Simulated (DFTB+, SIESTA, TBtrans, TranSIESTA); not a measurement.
# Transport through C chain with one N atom in line, part 2 of 5

Aim: how much does the transmission of C chain with one N atom in line hang on the level of theory, and what does each level cost? The current runs along the third cell vector; the first and last atoms are layers of the leads.

SIESTA 5.4.2, TranSIESTA 5.4.2, TBtrans 5.4.2, DFTB+ 25.1 with libNEGF and DFTB+ 25.1; PBE, numerical atomic orbitals (DZP), PseudoDojo norm-conserving files converted to PSML; other levels are named step by step (the session's first sound run).

So far. Step 2 (One principal layer of the lead): SIESTA lists orbital radii in bohr. The longest on the lead's atoms, 5.44 bohr, is 2.88 Å, so two such orbitals overlap up to 5.75 Å; the nearest atoms of layers two apart are 8.96 Å apart. The projectors of the pseudopotentials let the Hamiltonian reach a little farther than the overlap. Step 3 (The junction at zero bias, case PBE, DZP): The open region is not held to a fixed charge; it ends 0.023 electron over neutrality, which is small.

## 4. Transmission at zero bias, case PBE, DZP

This step: PBE, numerical atomic orbitals (DZP), PseudoDojo norm-conserving files converted to PSML; open system by non-equilibrium Green functions (TBtrans 5.4.2).

T(E) comes from the Green function of the saved Hamiltonian with both leads attached, energy by energy.

Input file TBT.fdf:

```
TS.Voltage 0 eV
%block TBT.k
  1 0 0 0.0
  0 1 0 0.0
  0 0 1 0.0
%endblock TBT.k
%block TBT.Contour.line
  from -2.0125 eV to 2.0125 eV
  delta 0.025 eV
  method mid-rule
%endblock TBT.Contour.line
TBT.T.Bulk true
TBT.DOS.Gf true
TBT.T.Eig 3
TBT.Elecs.Eta 0.0001 eV
TBT.DOS.A true
TBT.Current.Orb true
%include DEV.fdf
```

The run is started by

```bash
OMP_NUM_THREADS=1 tbtrans TBT.fdf > dzp.tbt0.out
```

The log of the run:

```text
[set-up: chosen lines alone; mixer, timer, moment and ruler lines and repeats of a warning are left out throughout]
                           *  WELCOME TO TBtrans  *
reinit: Reading from file TBT.fdf
reinit: System Label: DEV
tbt: Number of transport k-points = 1
tbt: Electronic temperature (reference)             =  300.0000 K
tbt: No applied bias
tbt:           >> Electrodes <<
tbt: >> Left
tbt:   Chemical shift                               =    0.000000 eV
tbt:   Electronic temperature                       =  300.000000 K
tbt:   Electrode self-energy imaginary Eta          =  0.1000E-03 eV
tbt: >> Right
tbt:   Chemical shift                               =    0.000000 eV
tbt:   Electronic temperature                       =  300.000000 K
tbt:   Electrode self-energy imaginary Eta          =  0.1000E-03 eV
ts:              >> TBtrans contour <<
 Left principal cell is perfect!
 Right principal cell is perfect!
Region (5): [A]-device
  [ 7 -- 11 ]
  [ 1 -- 6 ]
  [ 7 -- 10 ]
  [ 12 -- 17 ]
  [ 8 -- 11 ]
Region (2): [TRI] device region
tbt: [memory] sum of electrode and sparse: 1.120 MB
tbt: Estimated file size of DEV.TBT.nc: 2.762 MB
[...]
Currents (ensure entire Fermi function window):
Left -> Right, V [V] / I [A]:  0.00000     V /  0.00000     A
Left -> Right, V [V] / P [W]:  0.00000     V /  0.00000     W
```

Wall time 13 s (1 MPI rank of Intel Xeon Platinum 8259CL at 2.50GHz (Skylake/Cascade Lake), shared host); peak memory 0.18 GiB.

Numbers from this step:

```yaml
transmission_at_the_fermi_level: 1.851
open_channels_of_the_lead: 2.000
conductance: 1.851 G₀
thermopower: 0.02914 μV/K
```

One spin. Transmission against energy, zero at the Fermi level:

energy (eV), transmission and a bar from the least value:
```
   -2.000       1.84 ################
   -1.900       1.84 ###################
   -1.800       1.84 #####################
   -1.700       1.85 #######################
   -1.600       1.85 ########################
   -1.500       1.85 #########################
   -1.400       1.85 ###########################
   -1.300       1.85 ############################
   -1.200       1.85 ############################
   -1.100       1.85 #############################
   -1.000       1.85 #############################
   -0.900       1.85 ##############################
   -0.800       1.85 ##############################
   -0.700       1.85 ##############################
   -0.600       1.85 ##############################
   -0.500       1.85 ##############################
   -0.400       1.85 #############################
   -0.300       1.85 #############################
   -0.200       1.85 #############################
   -0.100       1.85 ############################
    0.000       1.85 ###########################
    0.100       1.85 ###########################
    0.200       1.85 ##########################
    0.300       1.85 #########################
    0.400       1.85 ########################
    0.500       1.85 #######################
    0.600       1.85 ######################
    0.700       1.84 #####################
    0.800       1.84 ###################
    0.900       1.84 ##################
    1.000       1.84 #################
    1.100       1.84 ###############
    1.200       1.84 ##############
    1.300       1.84 ############
    1.400       1.83 ###########
    1.500       1.83 #########
    1.600       1.83 #######
    1.700       1.83 ######
    1.800       1.83 ####
    1.900       1.82 ##
    2.000       1.82
```

Mulliken DOS an atom, one spin over height of the atomic layer and energy from the Fermi level.

Values in states/eV, 22 rows by 5 columns, each cell a mean:
```
0.061 0.099 0.064 0.099 0.061
0.061 0.100 0.065 0.100 0.061
0.062 0.101 0.065 0.101 0.062
0.064 0.101 0.066 0.101 0.064
0.065 0.102 0.066 0.102 0.065
0.067 0.102 0.066 0.102 0.067
0.068 0.103 0.067 0.103 0.068
0.070 0.104 0.067 0.104 0.070
0.072 0.104 0.068 0.104 0.072
0.075 0.105 0.068 0.105 0.075
0.077 0.106 0.069 0.106 0.077
0.080 0.106 0.069 0.106 0.080
0.083 0.107 0.070 0.107 0.083
0.086 0.108 0.070 0.108 0.086
0.090 0.109 0.071 0.109 0.090
0.093 0.110 0.071 0.110 0.093
0.097 0.111 0.072 0.111 0.097
0.101 0.112 0.072 0.112 0.101
0.105 0.113 0.073 0.113 0.105
0.110 0.114 0.073 0.114 0.110
0.115 0.116 0.074 0.116 0.115
0.120 0.117 0.074 0.117 0.120
```
Columns: height of the atomic layer (Å) from 8.32 to 13.4; rows upwards: energy from the Fermi level (eV) from -2 to 2.

One spin. The open channels of the lead stays at 2.00 for energy from -2 to 2 eV.

One spin; device region. Table of density of states, device by energy, zero at the Fermi level; read off at these points:

```tsv
energy (eV)	density of states, device (states/eV)
-2.0	0.552
-1.8	0.538
-1.6	0.524
-1.4	0.511
-1.2	0.499
-1.0	0.487
-0.8	0.476
-0.6	0.466
-0.4	0.456
-0.2	0.447
0.0	0.439
0.2	0.431
0.4	0.423
0.6	0.417
0.8	0.410
1.0	0.404
1.2	0.399
1.4	0.394
1.6	0.390
1.8	0.386
2.0	0.383
```

The eigenchannel transmission, channel 1 = channel 2 by energy, zero at the Fermi level:

```tsv
energy (eV)	eigenchannel transmission, channel 1 = channel 2
-2.000	0.920
-1.900	0.921
-1.800	0.922
-1.700	0.923
-1.600	0.924
-1.500	0.925
-1.400	0.925
-1.300	0.926
-1.200	0.926
-1.100	0.926
-1.000	0.927
-0.900	0.927
-0.800	0.927
-0.700	0.927
-0.600	0.927
-0.500	0.927
-0.400	0.927
-0.300	0.927
-0.200	0.926
-0.100	0.926
0.000	0.926
0.100	0.925
0.200	0.925
0.300	0.924
0.400	0.924
0.500	0.923
0.600	0.923
0.700	0.922
0.800	0.921
0.900	0.921
1.000	0.920
1.100	0.919
1.200	0.918
1.300	0.918
1.400	0.917
1.500	0.916
1.600	0.915
1.700	0.914
1.800	0.913
1.900	0.912
2.000	0.911
```

The conductance is 1.85 G0. The largest eigenchannels at the Fermi level pass 0.93 and 0.93. By hand: With G0 = 2e²/h = 77.48 µS, G = 1.85 × 77.48 µS = 143 µS, a resistance of 6.97 kΩ. The shot noise follows from the channels: F = ΣT(1 − T)/ΣT = 0.138 / 1.85 = 0.074.

## 5. Self-consistent junction under bias, bias 0.5 V

This step: PBE, numerical atomic orbitals (DZP), PseudoDojo norm-conserving files converted to PSML; open system by non-equilibrium Green functions (TranSIESTA 5.4.2).

The lower lead's level is set to +0.25 eV and the upper one's to -0.25 eV. The run starts from the density of the voltage before, since a large jump in bias often fails to converge.

Input file DEV.fdf:

```
SystemLabel DEV
NumberOfAtoms 17
NumberOfSpecies 2
%block ChemicalSpeciesLabel
  1 6 C
  2 7 N
%endblock ChemicalSpeciesLabel
LatticeConstant 1.0 Ang
%block LatticeVectors
  9.000000 0.000000 0.000000
  0.000000 9.000000 0.000000
  0.000000 0.000000 21.711800
%endblock LatticeVectors
AtomicCoordinatesFormat Ang
%block AtomicCoordinatesAndAtomicSpecies
  4.500000 4.500000 0.640000 1
  4.500000 4.500000 1.920000 1
  4.500000 4.500000 3.200000 1
  4.500000 4.500000 4.480000 1
  4.500000 4.500000 5.760000 1
  4.500000 4.500000 7.040000 1
  4.500000 4.500000 8.320000 1
  4.500000 4.500000 9.600000 1
  4.500000 4.500000 10.855900 2
  4.500000 4.500000 12.111800 1
  4.500000 4.500000 13.391800 1
  4.500000 4.500000 14.671800 1
  4.500000 4.500000 15.951800 1
  4.500000 4.500000 17.231800 1
  4.500000 4.500000 18.511800 1
  4.500000 4.500000 19.791800 1
  4.500000 4.500000 21.071800 1
%endblock AtomicCoordinatesAndAtomicSpecies
XC.Functional GGA
XC.Authors PBE
PAO.BasisSize DZP
PAO.EnergyShift 0.01 Ry
PAO.SplitNorm 0.15
Mesh.Cutoff 300 Ry
ElectronicTemperature 300 K
Spin non-polarized
MaxSCFIterations 120
SCF.MustConverge true
SCF.DM.Tolerance 0.002
SCF.H.Tolerance 0.03 eV
TS.SCF.DM.Tolerance 0.0001
TS.SCF.H.Tolerance 3.675e-04 Ry
SCF.Mixer.Method Pulay
SCF.Mixer.Weight 0.1
SCF.Mixer.History 4
WriteMullikenPop 1
%block kgrid.MonkhorstPack
  1 0 0 0.0
  0 1 0 0.0
  0 0 7 0.0
%endblock kgrid.MonkhorstPack
%block TS.Elecs
  Left
  Right
%endblock TS.Elecs
%block TS.Elec.Left
  HS ELEC.TSHS
  chemical-potential Left
  semi-inf-direction -A3
  electrode-position 1
  bulk true
  Eta 0.0001 eV
  Out-of-core true
  tbt.Out-of-core false
%endblock TS.Elec.Left
%block TS.Elec.Right
  HS ELEC.TSHS
  chemical-potential Right
  semi-inf-direction +A3
  electrode-position end -1
  bulk true
  Eta 0.0001 eV
  Out-of-core true
  tbt.Out-of-core false
%endblock TS.Elec.Right
%block TS.ChemPots
  Left
  Right
%endblock TS.ChemPots
%block TS.ChemPot.Left
  mu V/2
  contour.eq
    begin
      C-Left
      T-Left
    end
%endblock TS.ChemPot.Left
%block TS.Contour.C-Left
  part circle
  from -40.0 eV + V/2 to -10 kT + V/2
  points 25
  method g-legendre
%endblock TS.Contour.C-Left
%block TS.Contour.T-Left
  part tail
  from prev to inf
  points 10
  method g-fermi
%endblock TS.Contour.T-Left
%block TS.ChemPot.Right
  mu -V/2
  contour.eq
    begin
      C-Right
      T-Right
    end
%endblock TS.ChemPot.Right
%block TS.Contour.C-Right
  part circle
  from -40.0 eV - V/2 to -10 kT - V/2
  points 25
  method g-legendre
%endblock TS.Contour.C-Right
%block TS.Contour.T-Right
  part tail
  from prev to inf
  points 10
  method g-fermi
%endblock TS.Contour.T-Right
TS.Elecs.Neglect.Principal true
TS.Contours.Eq.Pole 2.5 eV
%block TS.Contours.nEq
  neq
%endblock TS.Contours.nEq
%block TS.Contour.nEq.neq
  part line
  from -|V|/2 - 5 kT to |V|/2 + 5 kT
  delta 0.02 eV
  method mid-rule
%endblock TS.Contour.nEq.neq
Diag.ParallelOverK true
SaveElectrostaticPotential true
DM.UseSaveDM true
SolutionMethod transiesta
TS.Voltage 0.5 eV
TS.SCF.dQ.Converge false
TS.Contours.nEq.Eta 0.005 eV
```

The run is started by

```bash
OMP_NUM_THREADS=1 siesta DEV.fdf > dzp.scf0.5.out
```

The log of the run:

```text
[set-up: chosen lines alone; mixer, timer, moment and ruler lines and repeats of a warning are left out throughout]
                           *  WELCOME TO SIESTA  *
reinit: Reading from file DEV.fdf
reinit: System Label: DEV
# WARNING: This information might be incomplete!
siesta: System type = chain
initatomlists: Number of atoms, orbitals, and projectors:     17   221   136
redata: Spin configuration                          = none
redata: Mesh Cutoff                                 =   300.0000 Ry
redata: Max. number of SCF Iter                     =      120
Total number of electrons:    69.000000
siesta: k-grid: Number of k-points = 4
ts: Voltage                                         =    0.5000 Volts
ts: Electronic temperature                          =  300.000000 K
ts: Solution method                                 =    BTD
ts:           >> Electrodes <<
ts: >> Left
ts:   Semi-infinite direction for electrode         = negative wrt. E3
ts:   Chemical shift                                =    0.250000 eV
ts:   Electronic temperature                        =  300.000000 K
ts:   Bulk H, S in electrode region                 =    T
ts: >> Right
ts:   Semi-infinite direction for electrode         = positive wrt. E3
ts:   Chemical shift                                =   -0.250000 eV
ts:   Electronic temperature                        =  300.000000 K
ts:   Bulk H, S in electrode region                 =    T
ts:            >> Residual contour <<
ts:    Number of poles                              =   16
ts:    Number of poles                              =   16
ts:          >> Equilibrium contour <<
ts:         >> non-Equilibrium contour <<
 Left principal cell is perfect!
 Right principal cell is perfect!
Attempting to read DM, EDM from TSDE file... Succeeded...
                     *  WELCOME TO TRANSIESTA  *
InitMesh: MESH = 96 x 96 x 240 = 2211840
InitMesh: Mesh cutoff (required, used) =   300.000   314.456 Ry
[...]
transiesta: Charge distribution, target =     69.00000
Total charge                  [Q]  :     69.02305
Device                        [D]  :     19.22959
Left                          [E1] :    22.43861
Left                 / device [C1] :     1.64618
Right                         [E2] :    22.43861
Right                / device [C2] :     1.64618
Other                         [O]  :      1.62389
Excess charge                [dQ]  :  2.30455E-02
ts-q:         D        E1        C1        E2        C2         dQ
ts-q:    19.215    22.439     1.703    22.439     1.295 -0.285E+00
[...]
iscf     Eharris(eV)        E_KS(eV)     FreeEng(eV)     dDmax    Ef(eV) dHmax(eV)
ts-scf:    1    -4091.723258    -4102.096695    -4102.096695  0.561870 -4.763517  8.147118
ts-q:    19.769    22.439     1.289    22.439     1.690  0.249E+00
ts-scf:    2    -4097.409350    -4107.140759    -4107.140759  1.155205 -4.763517 11.651155
ts-q:    19.652    22.439     1.681    22.439     1.728  0.562E+00
ts-scf:    3    -4124.361225    -4118.061967    -4118.061967  0.930572 -4.763517  5.269846
ts-q:    19.500    22.439     1.659    22.439     1.722  0.382E+00
ts-scf:    4    -4112.915786    -4115.491373    -4115.491373  0.109634 -4.763517  4.070250
ts-q:    19.316    22.439     1.641    22.439     1.686  0.144E+00
ts-scf:    5    -4108.043563    -4111.849670    -4111.849670  0.168708 -4.763517  1.550563
ts-q:    19.235    22.439     1.639    22.439     1.649  0.238E-01
ts-scf:    6    -4107.743299    -4109.841840    -4109.841840  0.072538 -4.763517  0.110442
ts-q:    19.236    22.439     1.634    22.439     1.654  0.255E-01
ts-scf:    7    -4109.896713    -4109.869298    -4109.869298  0.011922 -4.763517  0.134404
ts-q:    19.240    22.439     1.637    22.439     1.654  0.325E-01
ts-scf:    8    -4110.098078    -4109.983849    -4109.983849  0.005117 -4.763517  0.125883
ts-q:    19.234    22.439     1.637    22.439     1.650  0.227E-01
ts-scf:    9    -4109.650062    -4109.818078    -4109.818078  0.006260 -4.763517  0.006409
ts-q:    19.234    22.439     1.638    22.439     1.650  0.231E-01
ts-scf:   10    -4109.836010    -4109.827006    -4109.827006  0.000843 -4.763517  0.005695
ts-q:    19.234    22.439     1.638    22.439     1.650  0.228E-01
ts-scf:   11    -4109.817242    -4109.822158    -4109.822158  0.000698 -4.763517  0.002516
ts-q:    19.234    22.439     1.638    22.439     1.650  0.226E-01
ts-scf:   12    -4109.817478    -4109.819804    -4109.819804  0.000272 -4.763517  0.003706
ts-q:    19.234    22.439     1.638    22.439     1.650  0.229E-01
ts-scf:   13    -4109.826636    -4109.823229    -4109.823229  0.000242 -4.763517  0.001793
ts-q:    19.234    22.439     1.638    22.439     1.650  0.228E-01
ts-scf:   14    -4109.821477    -4109.822349    -4109.822349  0.000150 -4.763517  0.000981
ts-q:    19.234    22.439     1.638    22.439     1.650  0.230E-01
ts-scf:   15    -4109.827410    -4109.824867    -4109.824867  0.000130 -4.763517  0.001347
ts-q:    19.234    22.439     1.638    22.439     1.650  0.228E-01
ts-scf:   16    -4109.819951    -4109.822421    -4109.822421  0.000086 -4.763517  0.000705
SCF Convergence by DM+H criterion
max |DM_out - DM_in|         :     0.0000856979
max |H_out - H_in|      (eV) :     0.0007051055
     Q(TS) - Q(dev)          :     0.0228088962
SCF cycle converged after 16 iterations
[...]
siesta: E_KS(eV) =            -2879.8505
[...]
Max    1.968431    constrained
[...]
Max    1.968431    constrained
[...]
transiesta: Charge distribution, target =     69.00000
Total charge                  [Q]  :     69.02281
Device                        [D]  :     19.23386
Left                          [E1] :    22.43861
Left                 / device [C1] :     1.63770
Right                         [E2] :    22.43861
Right                / device [C2] :     1.65015
Other                         [O]  :      1.62389
Excess charge                [dQ]  :  2.28089E-02
[...]
siesta: Final energy (eV):
siesta:  Band Struct. =    -924.365502
siesta:       Kinetic =    1947.862774
siesta:       Hartree =    3776.706593
siesta:         Edftu =       0.000000
siesta:       Eso     =       0.000000
siesta:    Ext. field =       0.000000
siesta:         Exch. =    -916.038203
siesta:         Corr. =     -82.195391
siesta:     Bulk bias =       0.000000
siesta:   Exch.-corr. =    -998.233594
siesta:  Ion-electron =   -9337.852628
siesta:       Ion-ion =    1731.666379
siesta:       Ekinion =       0.000000
siesta: D3 dispersion =       0.000000
siesta:         Total =   -2879.850476
ts:         E-dN  =      -0.112720
ts:     Band Stru =    -326.745305
ts:       Kinetic =     656.479708
ts:      Ion-elec =   -9276.441508
ts:         Total =   -4109.822421
siesta:         Fermi =      -4.763517
siesta: Atomic forces (eV/Ang):
siesta:      1    0.000000    0.000000   -0.055846
siesta:      2   -0.000000    0.000000   -0.432437
siesta:      3    0.000000    0.000000    0.447679
siesta:      4   -0.000000    0.000000   -0.571364
siesta:      5   -0.000000    0.000000    0.364171
siesta:      6   -0.000000    0.000000    0.418958
siesta:      7   -0.000000   -0.000000    1.066276
siesta:      8   -0.000000   -0.000000    1.490734
siesta:      9    0.000000    0.000000    0.248808
siesta:     10   -0.000000    0.000000   -1.968431
siesta:     11    0.000000    0.000000   -1.369029
siesta:     12    0.000000    0.000000    1.037180
siesta:     13    0.000000    0.000000   -0.533292
siesta:     14    0.000000    0.000000    0.576741
siesta:     15   -0.000000    0.000000   -0.414023
siesta:     16   -0.000000   -0.000000    0.416793
siesta:     17   -0.000000    0.000000   -0.871826
siesta: ----------------------------------------
siesta:    Tot   -0.000000    0.000000   -0.148906
[...]
WARNING: BASIS_ENTHALPY and BASIS_HARRIS_ENTHALPY files are deprecated. They will be removed in future releases.
[...]
Mulliken Atomic Populations:
Atom #   charge [q] valence [e]  Species
     1    -0.002893    4.002893  C
     2    -0.002195    4.002195  C
     3    -0.006509    4.006509  C
     4    -0.007035    4.007035  C
     5    -0.027736    4.027736  C
     6    -0.023036    4.023036  C
     7    -0.062890    4.062890  C
     8    -0.225924    4.225924  C
     9     0.677772    4.322228  N
    10    -0.207478    4.207478  C
    11    -0.059262    4.059262  C
    12    -0.035676    4.035676  C
    13    -0.022191    4.022191  C
    14    -0.006162    4.006162  C
    15    -0.006508    4.006508  C
    16    -0.002195    4.002195  C
    17    -0.002893    4.002893  C
--------------------
 Total    -0.022809
[...]
dhscf: Vacuum level (max, mean) =    0.146688   -0.192715 eV
[...]
InitMesh               1       0.058       0.058     0.07
[...]
Job completed
Job completed
```

Wall time 85 s (1 MPI rank); peak memory 0.49 GiB.

Numbers from this step:

* excess charge of the open region: 0.0228 e

Electrostatic, mean over the points within 1.5 Å of the atoms' projections. The potential energy less that at 0 V, bias 0.5 V by z:

```tsv
z (Å)	potential energy less that at 0 V, bias 0.5 V (eV)
0	0.250
1	0.236
2	0.223
3	0.210
4	0.200
5	0.196
6	0.206
7	0.246
8	0.160
9	0.0766
10	0.0180
11	-0.00342
12	-0.0451
13	-0.0930
14	-0.220
15	-0.234
16	-0.203
17	-0.199
18	-0.205
19	-0.216
20	-0.229
21	-0.242
```

The open region is not held to a fixed charge; it ends 0.023 electron over neutrality, which is small. Over a third of the bias falls in the electrode layers or within 2 Å of them; a longer scattering region was not tried.

(Part 2 of 5 ends here.)

[Logs are printed without paths, hosts, clocks, repeated set-up lines and the standing remarks that a program may print on its own settings, such as how far it seeks lower states.]

[Hosts, paths, dates, database ids (printed as entryN), source tags and the programs' standing remarks are cut or masked in the printed files.]

[The hand estimate by Mott's formula is printed only where it lies within 25 % of the full integral.]
